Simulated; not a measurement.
# Sc2NS2 MXene bilayer (AA) in a perpendicular field, part 2 of 4

Wanted: the out-of-plane response of the Sc2NS2 MXene bilayer (AA). A positive field points along +c.

Plane-wave DFT, PBE-D4, built-in PAW.

So far. Step 2 (Relaxing the slab): The lattice constant a goes from 3.155 to 3.297 Å.

### Step 3. Atoms held, field 0, start network

A sawtooth potential applies the field, turning back in the middle of the vacuum. With the dipole correction the typed value is the field outside the slab. The induced dipole is small, so the SCF threshold is tight.

The cell differs from the one that the last finished run ended in (c 61.588 → 32.748 Å).

input.yaml

```yaml
crystal:
  lattice:
    - [3.2967840832, 0.0, 0.0]
    - [-1.6483920416, 2.8550987668, 0.0]
    - [0.0, 0.0, 32.7477577336]
  atoms:
    - { symbol: S, position: [0.3333333333, 0.6666666667, 0.2748279767] }
    - { symbol: Sc, position: [0.6666666667, 0.3333333333, 0.3257707802] }
    - { symbol: "N", position: [0.0, 0.0, 0.3643019259] }
    - { symbol: Sc, position: [0.3333333333, 0.6666666667, 0.4031223738] }
    - { symbol: S, position: [0.6666666667, 0.3333333333, 0.4536832654] }
    - { symbol: S, position: [0.3333333333, 0.6666666667, 0.5463167346] }
    - { symbol: Sc, position: [0.6666666667, 0.3333333333, 0.5968776262] }
    - { symbol: "N", position: [0.0, 0.0, 0.6356980741] }
    - { symbol: Sc, position: [0.3333333333, 0.6666666667, 0.6742292198] }
    - { symbol: S, position: [0.6666666667, 0.3333333333, 0.7251720233] }
kpoints:
  mp_grid: { grid: [18, 18, 1] }
  band_path:
    path: [[0, 0, 0], [0.5, 0, 0], [0.33333333, 0.33333333, 0], [0, 0, 0]]
    npoints: 16
hamiltonian:
  xc: pbe
  dispersion: d4
scf:
  occupations: { method: fermi_dirac, width: 0.05 }
  convergence: { dr2_threshold: 1.0e-10 }
efield:
  axis: 3
  dipole_correction: true
  ramp_position: 0.97
  ramp_width: 0.06
  amplitude: 0
output:
  dos: { projected: true, e_range: [-6, 5] }
  bader: true
  write_potential: true
  write_density: true
  volumetric_format: npy
  elf: true
```

Run with:

```console
$ dft run input.yaml --threads 4 --pin off --max-ram 12288MiB --backend cpu --events-out ev --progress --plain --runs-dir out
```

Numbers of over 12 decimals in the logs are rounded to 6 here.

The program printed:

```text
[...]
Crystal: 10 atoms, lattice volume = 308.243 Å³
Basis set: ecut = 420 eV, 6121 PW (Γ)
Bands: 49, of which v1, the nominal top of the filled ones, is band 39 counted from 1 (38 counted from 0)
Symmetry: 6 space group operations
k-points: 37 of 324 (time reversal used)
[...]
SCF iter   1: F=—  HF=-12936.514859 eV  |F-HF|=—  |Δ(HF+E_count)|=         —  Δρ=3.19e-3  dr2=1.48e-1  ethr=1.77e-3  p=0.000 e·Å  D=1.41e-13 V/Å  ΔV_dip=-0.00 eV  dr2_dipole=3.24e-8  V_vac-E_F(+/−)=6.97/6.97 eV  ⟨swp⟩=7.0  Hψ=8391  notcnv=0  defer=49
efield: sawtooth ramp at fractional position 0.9700 (set: `efield.ramp_position`, or a place that a band, a saddle search or an elastic batch's reference lends), width 0.0600; the density the first Hamiltonian is built on has a dipole p = 0.000 e·Å; the dipole correction subtracts the counter field D = 1.41e-13 V/Å, which shifts the + side's vacuum level by -0.00 eV against the − side's; the planar-averaged density in the ramp window peaks in size at 7.6e-6 e/Å³
[...]
SCF iter   2: F=—  HF=-12936.516632 eV  |F-HF|=—  |Δ(HF+E_count)|=   1.77e-3  Δρ=3.41e-3  dr2=4.67e-2  ethr=1.90e-4  p=0.000 e·Å  D=8.00e-6 V/Å  ΔV_dip=-0.00 eV  dr2_dipole=4.91e-9  V_vac-E_F(+/−)=6.72/6.72 eV  ⟨swp⟩=2.4  Hψ=3242  notcnv=0  defer=110
[...]
SCF iter  10: F=-12936.507646 eV  HF=-12936.507646 eV  |F-HF|=0.00e0  |Δ(HF+E_count)|=  1.82e-12  Δρ=1.03e-7  dr2=4.78e-11  ethr=1.00e-12  p=0.000 e·Å  D=6.74e-9 V/Å  ΔV_dip=-0.00 eV  dr2_dipole=1.41e-14  V_vac-E_F(+/−)=6.80/6.80 eV  ⟨swp⟩=13.8  Hψ=6600  notcnv=0
SCF 1 converged in 10 iterations: F = -12936.507646 eV  dr2 = 4.78e-11
[...]
NSCF: frozen V_eff on 49 k-points
efield: sawtooth ramp at fractional position 0.9700 (kept from the solve that this one continues, or follows in the run), width 0.0600; the density the first Hamiltonian is built on has a dipole p = 0.000 e·Å; the dipole correction subtracts the counter field D = 6.74e-9 V/Å, which shifts the + side's vacuum level by -0.00 eV against the − side's; the planar-averaged density in the ramp window peaks in size at 1.0e-7 e/Å³
WARN: The output density's exchange-correlation potential varies sharply where the density is thin. Do not read a vacuum level from v_tot or v_xc, or from such a field of the output density. On a cell that repeats whose density bears no net charge and no dipole along the vacuum's axis use v_es (v_loc + v_h of the components); under efield.dipole_correction with no amplitude use v_es + v_field, which holds any externa [...]
SCF converged after 10 iterations
Free energy (F): -12936.507646 eV
[...]
Internal energy: -12936.467169 eV  (E = F + TS)
E sigma→0 (E₀):  -12936.487407 eV
Entropy (-TS):   -0.040477 eV (-4.048 meV/atom)
Fermi energy:    1.293931 eV
Dipole field:    D = -0.000000 V/Å  (p = -0.000000 e·Å, saw-weighted, corrected)
Work function:   Φ+ = 6.7953 eV   Φ− = 6.7953 eV
Levels:          The Fermi level and band energies are counted from a zero that moves with the ramp; work functions are not
[...]
--- Band table (eV; the first three rows and the last of 37) ---
  k-point 0: bands = [... 35 lower, 1.5966, 2.2851, 2.2851, 2.3293, 2.3293, 3.7946, 3.8945, 3.8945, ... 6 higher]
  k-point 1: bands = [... 35 lower, 1.5786, 2.0171, 2.0641, 2.1857, 2.2319, 3.7787, 3.8419, 3.9358, ... 6 higher]
  k-point 2: bands = [... 35 lower, 1.4616, 1.4711, 1.5208, 1.9623, 2.0130, 3.5835, 3.6387, 4.0959, ... 6 higher]
  k-point 36: bands = [... 35 lower, -0.7893, -0.0914, -0.0914, 0.0124, 0.0124, 4.5875, 4.5897, 4.5897, ... 6 higher]
--- Bader charges: 10 sites ---
  site symbol  charge [e]  shift [e]
     0      S     -0.8288     0.0003
     1     Sc      1.7370     0.0005
     2      N     -1.8075     0.0005
     3     Sc      1.7335     0.0005
     4      S     -0.8341     0.0003
     5      S     -0.8341     0.0003
     6     Sc      1.7335     0.0005
     7      N     -1.8076     0.0005
     8     Sc      1.7369     0.0005
     9      S     -0.8288     0.0003
  estimated error of the sums over rays = 6.2e-4 e
```

Run time: 51 s. Hardware: 4 threads of Intel Xeon Platinum 8488C (Sapphire Rapids), shared host; peak memory 1.1 GiB; 3.3 min of CPU time.

This step gave:

```yaml
energy_at_zero_smearing: -12936.4874 eV
work_function_upper_face: 6.795 eV
dipole_along_the_normal: -2.08e-7 e·Å
```

Running mean over a fixed 2.8 Å (it still follows the layers) of the planar mean; the ramp of the sawtooth is left out. Electron's electrostatic potential energy less the Fermi level against z:

```
z (Å)  electron's electrostatic potential energy less the Fermi level (eV)
    4                                                                 6.80
    5                                                                 6.79
    6                                                                 6.77
    7                                                                 6.03
    8                                                                 1.94
    9                                                                -2.20
   10                                                                -6.65
   11                                                                -6.91
   12                                                                -7.78
   13                                                                -6.86
   14                                                                -6.55
   15                                                                -1.51
   16                                                                 1.50
   17                                                                0.979
   18                                                                -2.95
   19                                                                -6.71
   20                                                                -6.99
   21                                                                -7.71
   22                                                                -6.82
   23                                                                -6.29
   24                                                               -0.894
   25                                                                 3.08
   26                                                                 6.45
   27                                                                 6.78
   28                                                                 6.79
   29                                                                 6.80
```

The density of states has structure finer than the step of the table below, so its rows give means over 0.25 eV, whole bins alone (the curve runs from -6 to 1.99 eV). Peaks (eV: height): -3.270: 20.1, -3.130: 19.7, -2.250: 22.0, -2.200: 21.2, -1.700: 21.6, -1.480: 18.4, -1.070: 13.8.

Density of states against energy, zero at the Fermi level; means over each step:

energy (eV), density of states (states/eV a cell) and a bar:
```
    -4.75        0.0 
    -4.50        0.5 #
    -4.25        2.5 ####
    -4.00        3.5 ######
    -3.75        5.3 #########
    -3.50        6.4 ###########
    -3.25       10.7 ###################
    -3.00       10.4 ##################
    -2.75        5.0 #########
    -2.50        9.0 ################
    -2.25       17.3 ##############################
    -2.00        5.6 ##########
    -1.75        7.4 #############
    -1.50        8.9 ###############
    -1.25       10.4 ##################
    -1.00       10.4 ##################
    -0.75        6.7 ############
    -0.50        7.2 ############
    -0.25        6.5 ###########
     0.00        4.8 ########
     0.25        3.3 ######
     0.50        1.1 ##
     0.75        1.0 ##
     1.00        1.7 ###
     1.25        1.8 ###
     1.50        2.0 ####
     1.75        2.4 ####
```

Projected DOS per atom over height of the atomic layer and energy from the Fermi level. Layers: S Sc N Sc S S Sc N Sc S from below.

Values in states/eV, 22 rows by 10 columns, each cell a mean:
```
0.10 0.48 0.06 0.49 0.09 0.09 0.49 0.06 0.48 0.10
0.08 0.39 0.04 0.39 0.08 0.08 0.39 0.04 0.39 0.08
0.09 0.32 0.03 0.32 0.09 0.09 0.32 0.03 0.32 0.09
0.17 0.08 0.05 0.07 0.15 0.15 0.07 0.05 0.08 0.17
0.39 0.11 0.06 0.11 0.35 0.35 0.11 0.06 0.11 0.39
0.91 0.24 0.12 0.24 0.94 0.94 0.24 0.12 0.24 0.91
1.31 0.30 0.18 0.30 1.34 1.34 0.30 0.18 0.30 1.31
1.18 0.25 0.26 0.27 1.43 1.43 0.27 0.26 0.25 1.18
1.90 0.32 0.52 0.45 2.12 2.12 0.45 0.52 0.32 1.90
2.04 0.45 0.37 0.42 1.27 1.27 0.42 0.37 0.45 2.04
1.06 0.35 0.40 0.29 0.99 0.99 0.29 0.40 0.35 1.06
0.89 0.91 3.23 0.86 0.99 0.99 0.86 3.23 0.91 0.89
0.75 0.51 1.70 0.47 0.57 0.57 0.47 1.70 0.51 0.75
1.02 0.35 1.13 0.34 1.04 1.04 0.34 1.13 0.35 1.02
1.05 0.53 1.52 0.54 1.22 1.22 0.54 1.52 0.53 1.05
0.37 0.43 1.22 0.44 0.52 0.52 0.44 1.22 0.43 0.37
0.19 0.29 0.73 0.31 0.25 0.25 0.31 0.73 0.29 0.19
0.10 0.14 0.29 0.15 0.13 0.13 0.15 0.29 0.14 0.10
0.00 0.00 0.00 0.00 0.00 0.00 0.00 0.00 0.00 0.00
0.00 0.00 0.00 0.00 0.00 0.00 0.00 0.00 0.00 0.00
0.00 0.00 0.00 0.00 0.00 0.00 0.00 0.00 0.00 0.00
0.00 0.00 0.00 0.00 0.00 0.00 0.00 0.00 0.00 0.00
```
Columns: height of the atomic layer (Å) from 9 to 23.7 (not evenly spaced); rows upwards: energy from the Fermi level (eV) from -5.96 to 1.96.

The electronic bands at the labelled points (eV, zero at the Fermi level):

```
  point  band 37  band 38  band 39  band 40  band 41  band 42  band 43  band 44
      Γ     0.99     0.99     1.04     1.04     2.50     2.60     2.60     2.61
halfway    -0.16    -0.08     0.14     0.21     1.49     1.59     3.34     3.47
      M    -0.50    -0.40    -0.20    -0.11     0.77     0.86     3.17     3.24
halfway    -1.25    -1.18    -1.12    -0.93     1.79     1.85     3.73     3.81
      K    -1.39    -1.39    -1.28    -1.28     3.29     3.30     3.30     3.31
halfway    -0.54    -0.52    -0.45    -0.41     2.10     2.28     2.61     2.61
      Γ     0.99     0.99     1.04     1.04     2.50     2.60     2.60     2.61
```

Electrostatic potential energy in the ca plane at fractional y = 0.333, with atoms of Sc and S within 0.2 Å of it. With pseudopotentials it is smooth inside the atoms' cores, unlike the true potential.

Ten even steps from '0' (-36 eV) to '9' (8 eV), each cell a mean:
```
99999999999999998875446888888875468999999886
99999999999999999851003688888840016999999873
99999999999999999740001588888720204899999861
99999999999999999851001688888730105899999862
99999999999999999864124788888863247999999875
99999999999999988887667888777887789999998887
99999999999999877888888888766789999999987788
99999999999999877888888888766789999999987788
99999999999999988888778888767788899999988888
```
Columns run along c (16.0 Å, from fractional 0.10 to 0.59 of the cell; values clipped at the 3rd and 97th percentile), rows up along a (3.3 Å). Atoms in or near the plane, at fractional coordinates: Sc at (0.33, 0.67), S at (0.45, 0.67).

Valence density in the ca plane at fractional y = 0.333, with atoms of Sc and S within 0.2 Å of it. It is the smooth field of the valence electrons, not physical close to the nuclei.

Ten steps, logarithmic in the rise over the least value, from '0' (0.0 e/Å³) to '9' (7.1 e/Å³), each cell a mean:
```
00000000000000000122333565432222234554311112
00000000000000000012225898632112345555421011
00000000000000000011126999731112346545531001
00000000000000000011225899731112345556531011
00000000000000000112224677532222245555421112
00000000000000000123333343333322233443211123
00000000000000001234443222334333322222100123
00000000000000001234443222344444322221100124
00000000000000000133433222333333323332110123
```
Columns run along c (16.0 Å, from fractional 0.06 to 0.54 of the cell), rows up along a (3.3 Å). Atoms in or near the plane, at fractional coordinates: Sc at (0.33, 0.67), S at (0.45, 0.67).

ELF in the ca plane at fractional y = 0.333, with atoms of Sc and S within 0.2 Å of it. It is the smooth field of the valence electrons, not physical close to the nuclei.

Ten even steps from '0' (0.00) to '9' (0.92), each cell a mean:
```
00000000000000001245641344123210258999840035
00000000000000000012213767511112588669971001
00000000000000000000004624710113787217982000
00000000000000000001104746610112688438982001
00000000000000000134422566312211378889961023
00000000000000012467762121145310136888620146
00000000000000024688886211476311112443100378
00000000000000025788886312577312101221000478
00000000000000013678874101366311014666310267
```
Columns run along c (16.0 Å, from fractional 0.06 to 0.54 of the cell), rows up along a (3.3 Å). Atoms in or near the plane, at fractional coordinates: Sc at (0.33, 0.67), S at (0.45, 0.67).

The work function of the upper face is 6.80 eV.

### Step 4. Atoms held, field 0.05 V/Å

input.yaml, as its differences from that of step 3:

```diff
@@ -32,6 +32,4 @@
   ramp_width: 0.06
-  amplitude: 0
+  amplitude: 0.05
 output:
-  dos: { projected: true, e_range: [-6, 5] }
-  bader: true
   write_potential: true
@@ -39,2 +37 @@
   volumetric_format: npy
-  elf: true
```

The program printed:

```text
[...]
Crystal: 10 atoms, lattice volume = 308.243 Å³
Basis set: ecut = 420 eV, 6121 PW (Γ)
Bands: 49, of which v1, the nominal top of the filled ones, is band 39 counted from 1 (38 counted from 0)
Symmetry: 6 space group operations
k-points: 37 of 324 (time reversal used)
[...]
k-point 0: bands = [... 35 lower, 1.5966, 2.2850, 2.2850, 2.3293, 2.3293, 3.7946, 3.8942, 3.8942, ... 6 higher]
  k-point 1: bands = [... 35 lower, 1.5786, 2.0170, 2.0641, 2.1856, 2.2318, 3.7786, 3.8419, 3.9357, ... 6 higher]
  k-point 2: bands = [... 35 lower, 1.4616, 1.4711, 1.5207, 1.9622, 2.0130, 3.5834, 3.6387, 4.0958, ... 6 higher]
  k-point 36: bands = [... 35 lower, -0.7893, -0.0970, -0.0860, 0.0123, 0.0124, 4.5874, 4.5889, 4.5902, ... 6 higher]
[key lines of the parts left out:]
SCF converged after 13 iterations
Free energy (F): -12936.508730 eV
Fermi energy:    1.293883 eV
Dipole field:    D = 0.025457 V/Å  (p = 0.043365 e·Å, saw-weighted, corrected)
```

Elapsed: 33 s, on 4 threads; peak memory 1 GiB.

The dipole is 0.0434 e·Å.

### Step 5. Single point, field -0.05 V/Å

input.yaml, as its differences from that of step 4:

```diff
@@ -32,3 +32,3 @@
   ramp_width: 0.06
-  amplitude: 0.05
+  amplitude: -0.05
 output:
```

The program printed:

```text
[...]
Crystal: 10 atoms, lattice volume = 308.243 Å³
Basis set: ecut = 420 eV, 6121 PW (Γ)
Bands: 49, of which v1, the nominal top of the filled ones, is band 39 counted from 1 (38 counted from 0)
Symmetry: 6 space group operations
k-points: 37 of 324 (time reversal used)
[...]
k-point 0: bands = [... 35 lower, 1.5966, 2.2850, 2.2850, 2.3293, 2.3293, 3.7946, 3.8942, 3.8942, ... 6 higher]
  k-point 1: bands = [... 35 lower, 1.5786, 2.0170, 2.0641, 2.1856, 2.2318, 3.7786, 3.8419, 3.9357, ... 6 higher]
  k-point 2: bands = [... 35 lower, 1.4616, 1.4711, 1.5207, 1.9622, 2.0130, 3.5834, 3.6387, 4.0958, ... 6 higher]
  k-point 36: bands = [... 35 lower, -0.7893, -0.0970, -0.0860, 0.0123, 0.0124, 4.5874, 4.5889, 4.5902, ... 6 higher]
[key lines of the parts left out:]
SCF converged after 13 iterations
Free energy (F): -12936.508730 eV
Fermi energy:    1.293884 eV
Dipole field:    D = -0.025457 V/Å  (p = -0.043366 e·Å, saw-weighted, corrected)
```

Run time: 34 s. Hardware: 4 threads; peak memory 1 GiB.

The dipole is -0.0434 e·Å.

### Step 6. Atoms held, field 0.1 V/Å

input.yaml, as its differences from that of step 5:

```diff
@@ -30,5 +30,5 @@
   dipole_correction: true
-  ramp_position: 0.97
-  ramp_width: 0.06
-  amplitude: -0.05
+  ramp_position: 0.9618
+  ramp_width: 0.0763
+  amplitude: 0.1
 output:
```

The program printed:

```text
[...]
Crystal: 10 atoms, lattice volume = 308.243 Å³
Basis set: ecut = 420 eV, 6121 PW (Γ)
Bands: 49, of which v1, the nominal top of the filled ones, is band 39 counted from 1 (38 counted from 0)
Symmetry: 6 space group operations
k-points: 37 of 324 (time reversal used)
[...]
k-point 0: bands = [... 35 lower, 1.5966, 2.2849, 2.2849, 2.3293, 2.3293, 3.7944, 3.8936, 3.8936, ... 6 higher]
  k-point 1: bands = [... 35 lower, 1.5786, 2.0169, 2.0641, 2.1855, 2.2318, 3.7784, 3.8419, 3.9356, ... 6 higher]
  k-point 2: bands = [... 35 lower, 1.4617, 1.4710, 1.5207, 1.9621, 2.0130, 3.5833, 3.6387, 4.0957, ... 6 higher]
  k-point 36: bands = [... 35 lower, -0.7893, -0.1026, -0.0805, 0.0122, 0.0124, 4.5873, 4.5880, 4.5903, ... 6 higher]
[key lines of the parts left out:]
SCF converged after 13 iterations
Free energy (F): -12936.511982 eV
Fermi energy:    1.293824 eV
Dipole field:    D = 0.050914 V/Å  (p = 0.086730 e·Å, saw-weighted, corrected)
```

It took 33 s on 4 threads; peak memory 1 GiB.

The dipole is 0.0867 e·Å.

### Step 7. Atoms held, field 0.2 V/Å

input.yaml, as its differences from that of step 6:

```diff
@@ -32,3 +32,3 @@
   ramp_width: 0.0763
-  amplitude: 0.1
+  amplitude: 0.2
 output:
```

The program printed:

```text
[...]
Crystal: 10 atoms, lattice volume = 308.243 Å³
Basis set: ecut = 420 eV, 6121 PW (Γ)
Bands: 49, of which v1, the nominal top of the filled ones, is band 39 counted from 1 (38 counted from 0)
Symmetry: 6 space group operations
k-points: 37 of 324 (time reversal used)
[...]
k-point 0: bands = [... 35 lower, 1.5963, 2.2841, 2.2841, 2.3290, 2.3290, 3.7934, 3.8914, 3.8914, ... 6 higher]
  k-point 1: bands = [... 35 lower, 1.5783, 2.0161, 2.0639, 2.1847, 2.2316, 3.7774, 3.8417, 3.9348, ... 6 higher]
  k-point 2: bands = [... 35 lower, 1.4617, 1.4703, 1.5203, 1.9614, 2.0127, 3.5823, 3.6386, 4.0947, ... 6 higher]
  k-point 36: bands = [... 35 lower, -0.7894, -0.1141, -0.0701, 0.0116, 0.0121, 4.5857, 4.5866, 4.5882, ... 6 higher]
[key lines of the parts left out:]
SCF converged after 13 iterations
Free energy (F): -12936.524992 eV
Fermi energy:    1.293345 eV
Dipole field:    D = 0.101831 V/Å  (p = 0.173466 e·Å, saw-weighted, corrected)
```

Elapsed: 31 s, on 4 threads; peak memory 1 GiB; 2 min of CPU time.

The dipole is 0.173 e·Å.

### Step 8. Atoms held, field 0.3 V/Å

input.yaml, as its differences from that of step 7:

```diff
@@ -30,6 +30,8 @@
   dipole_correction: true
-  ramp_position: 0.9618
-  ramp_width: 0.0763
-  amplitude: 0.2
+  ramp_position: 0.9596
+  ramp_width: 0.0807
+  amplitude: 0.3
 output:
+  dos: { projected: true, e_range: [-6, 5] }
+  bader: true
   write_potential: true
@@ -37 +39,2 @@
   volumetric_format: npy
+  elf: true
```

The program printed:

```text
[...]
Crystal: 10 atoms, lattice volume = 308.243 Å³
Basis set: ecut = 420 eV, 6121 PW (Γ)
Bands: 49, of which v1, the nominal top of the filled ones, is band 39 counted from 1 (38 counted from 0)
Symmetry: 6 space group operations
k-points: 37 of 324 (time reversal used)
[...]
--- Bader charges: 10 sites ---
  site symbol  charge [e]  shift [e]
     0      S     -0.8440     0.0003
     1     Sc      1.7374     0.0005
     2      N     -1.8081     0.0005
     3     Sc      1.7335     0.0005
     4      S     -0.8345     0.0003
     5      S     -0.8337     0.0003
     6     Sc      1.7335     0.0005
     7      N     -1.8071     0.0005
     8     Sc      1.7365     0.0005
     9      S     -0.8137     0.0003
  estimated error of the sums over rays = 5.9e-4 e
[key lines of the parts left out:]
SCF converged after 13 iterations
Free energy (F): -12936.546676 eV
Fermi energy:    1.292492 eV
Dipole field:    D = 0.152754 V/Å  (p = 0.260210 e·Å, saw-weighted, corrected)
```

Wall time 49 s (4 threads); peak memory 1.1 GiB; 3.2 min of CPU time.

The dipole is 0.260 e·Å.

(Part 2 of 4 ends here.)

[Logs are printed without paths, hosts, clocks, repeated set-up lines and the standing remarks that a program may print on its own settings, such as how far it seeks lower states.]

[Hosts, paths, dates, database ids (printed as entryN), source tags and the programs' standing remarks are cut or masked in the printed files.]

[Maps of the electrostatic potential energy from the program leave out the sawtooth potential of an applied field or a dipole correction, so their vacuum need not be flat; planar profiles and work functions include it.]

[The density of states shown here was stored with 400 of the rows of the run's finer table, so its peaks can read low, often by over a quarter, or be missed, and its means over a window can be off by a tenth or more.]
